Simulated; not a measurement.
# How fast states decay through YInCN2O2, part 2 of 2

A new crystal, YInCN2O2: structure, gap and complex bands. It is built by putting In for part of the Y in the Y2CN2O2 structure of space group P-3m1, with the volume rescaled by atomic radii. The parent structure comes from the Materials Project.

r2SCAN DFT, plane waves, PAW files (the session's first sound run).

So far, gap on the k-mesh (eV): step 3 (band edges, r2SCAN) 3.23; step 4 (complex bands, plane (100), k-mesh 8×4×8, r2SCAN) 3.23; step 7 (LDA, cutoff 420 eV) 2.67.

The structure was built from a prototype and need not be the compound's stable phase.

### Step 8. Complex bands at another level, cutoff 420 eV

This step: LDA DFT, plane waves, PAW files; complex bands by layer matching along the plane's normal.

The complex bands at that level, over its own gap, at (0, 0) and (0, -0.5).

input.yaml

```yaml
crystal:
  lattice:
    - [3.602024165, 0.0, 0.0]
    - [0.0, 8.2315101, 0.0]
    - [1.801012083, 0.0, 3.119444432]
  atoms:
    - { symbol: In, position: [0.3333333333, 0.683428575, 0.3333333333] }
    - { symbol: "Y", position: [0.6666666667, 0.3213934691, 0.6666666667] }
    - { symbol: C, position: [0.0, 0.9956710042, 0.0] }
    - { symbol: "N", position: [0.0, 0.1441815693, 0.0] }
    - { symbol: "N", position: [0.0, 0.8460602088, 0.0] }
    - { symbol: O, position: [0.3333333333, 0.3983133036, 0.3333333333] }
    - { symbol: O, position: [0.6666666667, 0.6109518701, 0.6666666667] }
kpoints:
  mp_grid: { grid: [8, 4, 8] }
scf:
  occupations: { method: fixed }
hamiltonian:
  xc: lda
output:
  eigenvalues: true
  transmission:
    leads: [[0, 0]]
    kpoints: [[0.0, 0.0], [0.0, -0.5]]
    e_range: [-1.0, 3.67]
    de: 0.09
```

On the command line:

```
> dft run input.yaml --threads 2 --pin off --max-ram 4096MiB --backend cpu --events-out ev --progress --plain --runs-dir out
```

The job ended after 58 s (2 threads of Intel Xeon Platinum 8488C (Sapphire Rapids), shared host; peak memory 0.87 GiB).

This step gave:

| Quantity | Value |
| --- | --- |
| level to which the leads are filled | 1.337 eV from the Fermi level |
| decay constant at the filling level, zone centre | 0.4102 Å⁻¹ |
| decay constant at the filling level, slowest listed point | 0.3773 Å⁻¹ |

K parallel (0, 0); values up to 1.5 1/Å, a degenerate pair printed once or twice; energies at which all values exceed this have no row. The Im kz of the slowest decaying states by energy, zero at the highest filled level on the SCF mesh:

```csv
energy (eV),decay 1 (Å⁻¹),decay 2 (Å⁻¹),decay 3 (Å⁻¹),decay 4 (Å⁻¹)
-1.00,0.101,0.309,0.309,0.311
-0.73,0.158,0.243,0.376,0.389
-0.55,0.226,0.398,0.407,0.520
-0.28,0.27,0.308,0.392,0.523
-0.10,0.256,0.301,0.523,0.714
-0.01,0.208,0.252,0.258,0.523
0.17,0.337,0.350,0.486,0.522
0.35,0.388,0.410,0.520,0.583
0.62,0.430,0.474,0.516,0.669
0.80,0.442,0.507,0.515,0.707
1.07,0.436,0.516,0.549,0.715
1.34,0.410,0.514,0.587,0.731
1.52,0.387,0.508,0.611,0.743
1.79,0.347,0.494,0.643,0.671
1.97,0.315,0.481,0.630,0.663
2.24,0.256,0.460,0.575,0.693
2.42,0.201,0.444,0.540,0.662
2.69,0.418,0.482,0.645,0.828
2.87,0.398,0.437,0.639,0.828
3.14,0.343,0.363,0.631,0.827
3.32,0.181,0.336,0.626,0.825
3.59,0.197,0.286,0.349,0.617
```

K parallel (0, -0.5); values up to 1.5 1/Å, a degenerate pair printed once or twice; energies at which all values exceed this have no row. Im kz of the slowest decaying states against energy, zero at the highest filled level on the SCF mesh:

```
energy (eV)  decay 1 (Å⁻¹)  decay 2 (Å⁻¹)  decay 3 (Å⁻¹)  decay 4 (Å⁻¹)
    -1.0000          0.396          0.464          0.542          0.578
    -0.7300          0.154          0.174          0.476          0.509
    -0.4600          0.342          0.452          0.465          0.554
    -0.2800          0.317          0.418          0.493          0.555
    -0.0100          0.420          0.489          0.522          0.556
     0.2600          0.209          0.418          0.524          0.535
     0.5300          0.283          0.523          0.551          0.553
     0.7100          0.317          0.551          0.555          0.565
     0.9800          0.353          0.548          0.557          0.597
     1.2500          0.374          0.554          0.555          0.640
     1.5200          0.379          0.526          0.528          0.550
     1.7900          0.366          0.493          0.537          0.540
     1.9700          0.349          0.480          0.531          0.540
     2.2400          0.312          0.461          0.513          0.546
     2.5100          0.258          0.440          0.490          0.552
     2.7800          0.175          0.415          0.459          0.558
     2.9600         0.0600          0.397          0.432          0.560
     3.2300          0.364          0.377          0.563          0.668
     3.5000          0.285          0.325          0.562          0.643
```

At the listed wavevectors the last open channel is at -0.01 eV and the next at +2.69 eV on the grid. At +1.34 eV, the grid energy nearest the filling level (the middle of the gap on the SCF mesh), the slowest state at the listed wavevectors decays with κ = 0.377 Å⁻¹, its amplitude falling by e over 2.7 Å; the first such run, plane (100), gave 0.403 Å⁻¹ over as many of its listed wavevectors.

### Step 9. A repeat with changed settings: output.transmission.temperature = 200.0

This step: r2SCAN DFT, plane waves, PAW files; complex bands by layer matching along the plane's normal; changed: output.transmission.temperature = 200.0.

This run repeats an earlier one, its twin (the complex run, plane (100)), with one setting changed (output.transmission.temperature; files written aside). It is meant to test how the leads' temperature enters. Where the input is shown as a difference, that is against the step before, not the twin.

input.yaml, as its differences from that of step 8:

```diff
@@ -18,3 +18,3 @@
 hamiltonian:
-  xc: lda
+  xc: r2scan
 output:
@@ -23,4 +23,5 @@
     leads: [[0, 0]]
-    kpoints: [[0.0, 0.0], [0.0, -0.5]]
-    e_range: [-1.0, 3.67]
-    de: 0.09
+    kpoints: [[0.0, 0.0], [0.0, -0.5], [0.5, 0.0]]
+    e_range: [-1.0, 4.23]
+    de: 0.1
+    temperature: 200.0
```

Wall time 74 s (2 threads); peak memory 1.3 GiB; 2.4 min of CPU time.

This step gave:

- free energy: -11635.9742 eV
- Fermi energy: 7.101 eV
- gap on the k-mesh: 3.228 eV
- level to which the leads are filled: 1.614 eV from the Fermi level
- decay constant at the filling level, zone centre: 0.4264 Å⁻¹
- decay constant at the filling level, slowest listed point: 0.4027 Å⁻¹

K parallel (0, 0); values up to 1.5 1/Å, a degenerate pair printed once or twice; energies at which all values exceed this have no row. Im kz of the slowest decaying states against energy, zero at the highest filled level on the SCF mesh:

```
energy (eV)  decay 1 (Å⁻¹)  decay 2 (Å⁻¹)  decay 3 (Å⁻¹)  decay 4 (Å⁻¹)
      -1.00         0.0839          0.299          0.311          0.319
      -0.70          0.187          0.212          0.385          0.401
      -0.50          0.248          0.406          0.410          0.542
      -0.20          0.177          0.280          0.378          0.546
       0.00          0.237          0.259          0.277          0.548
       0.30          0.388          0.398          0.548          0.570
       0.60          0.441          0.476          0.547          0.675
       0.80          0.459          0.514          0.546          0.720
       1.10          0.463          0.547          0.561          0.739
       1.30          0.453          0.547          0.588          0.745
       1.60          0.426          0.543          0.624          0.761
       1.90          0.394          0.533          0.656          0.785
       2.10          0.369          0.523          0.675          0.725
       2.40          0.325          0.505          0.659          0.702
       2.60          0.289          0.491          0.622          0.700
       2.90          0.216          0.468          0.569          0.669
       3.20         0.0655          0.442          0.513          0.658
       3.40          0.421          0.471          0.652          0.852
       3.70          0.386          0.389          0.642          0.848
       3.90          0.295          0.358          0.636          0.841
       4.20          0.169          0.307          0.343          0.625
```

K parallel (0, -0.5); values up to 1.5 1/Å, a degenerate pair printed once or twice; energies at which all values exceed this have no row. Table of Im kz of the slowest decaying states by energy, zero at the highest filled level on the SCF mesh:

| energy (eV) | decay 1 (Å⁻¹) | decay 2 (Å⁻¹) | decay 3 (Å⁻¹) | decay 4 (Å⁻¹) |
| --- | --- | --- | --- | --- |
| -1.0000 | 0.0672 | 0.400 | 0.484 | 0.550 |
| -0.8000 | 0.148 | 0.357 | 0.444 | 0.490 |
| -0.5000 | 0.333 | 0.471 | 0.488 | 0.564 |
| -0.3000 | 0.365 | 0.425 | 0.508 | 0.568 |
| 0.0000 | 0.0106 | 0.0184 | 0.435 | 0.506 |
| 0.2000 | 0.188 | 0.393 | 0.517 | 0.542 |
| 0.5000 | 0.281 | 0.531 | 0.573 | 0.575 |
| 0.7000 | 0.321 | 0.572 | 0.581 | 0.581 |
| 1.0000 | 0.364 | 0.570 | 0.587 | 0.620 |
| 1.2000 | 0.383 | 0.568 | 0.588 | 0.630 |
| 1.5000 | 0.400 | 0.561 | 0.586 | 0.588 |
| 1.7000 | 0.403 | 0.546 | 0.572 | 0.583 |
| 2.0000 | 0.395 | 0.522 | 0.572 | 0.575 |
| 2.2000 | 0.381 | 0.509 | 0.568 | 0.574 |
| 2.5000 | 0.350 | 0.491 | 0.553 | 0.579 |
| 2.7000 | 0.323 | 0.477 | 0.540 | 0.583 |
| 3.0000 | 0.268 | 0.456 | 0.516 | 0.588 |
| 3.2000 | 0.218 | 0.439 | 0.496 | 0.591 |
| 3.5000 | 0.0817 | 0.411 | 0.458 | 0.593 |
| 3.7000 | 0.389 | 0.425 | 0.593 | 0.710 |
| 4.0000 | 0.351 | 0.355 | 0.592 | 0.687 |

K parallel (0.5, 0); values up to 1.5 1/Å, a degenerate pair printed once or twice; energies at which all values exceed this have no row. Table of Im kz of the slowest decaying states by energy, zero at the highest filled level on the SCF mesh:

```
energy (eV)  decay 1 (Å⁻¹)  decay 2 (Å⁻¹)  decay 3 (Å⁻¹)  decay 4 (Å⁻¹)
    -1.0000          0.102          0.389          0.667          0.716
    -0.8000          0.436          0.675          0.802           1.06
    -0.5000          0.173          0.454          0.681          0.979
    -0.3000          0.278          0.319          0.500          0.680
     0.0000          0.339          0.517          0.593          0.667
     0.2000          0.409          0.630          0.641          0.864
     0.5000          0.470          0.666          0.701          0.746
     0.7000          0.500          0.681          0.710          0.718
     1.0000          0.535          0.688          0.694          0.725
     1.2000          0.553          0.677          0.698          0.727
     1.5000          0.576          0.661          0.698          0.727
     1.7000          0.588          0.649          0.694          0.725
     2.0000          0.603          0.628          0.686          0.722
     2.2000          0.607          0.617          0.679          0.719
     2.5000          0.583          0.621          0.665          0.713
     2.7000          0.561          0.625          0.655          0.708
     3.0000          0.521          0.629          0.637          0.699
     3.2000          0.487          0.625          0.631          0.692
     3.5000          0.417          0.604          0.630          0.681
     3.7000          0.347          0.590          0.629          0.672
     4.0000         0.0795          0.569          0.625          0.657
```

The temperature enters the conductance and not T(E) itself. No conductance was computed here for it to change.

### Step 10. Results

| Quantity | Value |
| --- | --- |
| band gap | 3.23 eV |
| least decay constant at mid-gap, normal to (100) | 0.403 Å⁻¹ |
| least decay constant at mid-gap, normal to (001) | 0.395 Å⁻¹ |
| least decay constant on a mesh, normal to (100) | 0.403 Å⁻¹ |
| least decay constant, LDA | 0.377 Å⁻¹ |

In words: With r2SCAN, the slowest decay at the wavevectors tried is κ = 0.395 Å⁻¹, normal to (001). Through such a film the transmission near mid-gap falls as exp(−2κd), a factor of ten every 2.9 Å. The directions tried decay at nearly the same rate. A free electron under a barrier of half the gap would need a mass of 0.37 mₑ to decay at this rate. With LDA the gap goes from 3.23 to 2.67 eV and the decay constant, over the first 2 listed wavevectors, from 0.403 to 0.377 Å⁻¹. The compound is made up by substitution; its stability against other phases and against distortions of the cell's symmetry was not tested. r2SCAN still narrows gaps, if less than LDA and GGA do, so real decay constants are likely larger.

[Logs are printed without paths, hosts, clocks, repeated set-up lines and the standing remarks that a program may print on its own settings, such as how far it seeks lower states.]

[Hosts, paths, dates, database ids (printed as entryN), source tags and the programs' standing remarks are cut or masked in the printed files.]

[New means built here by substitution; the compound itself may be known and measured.]
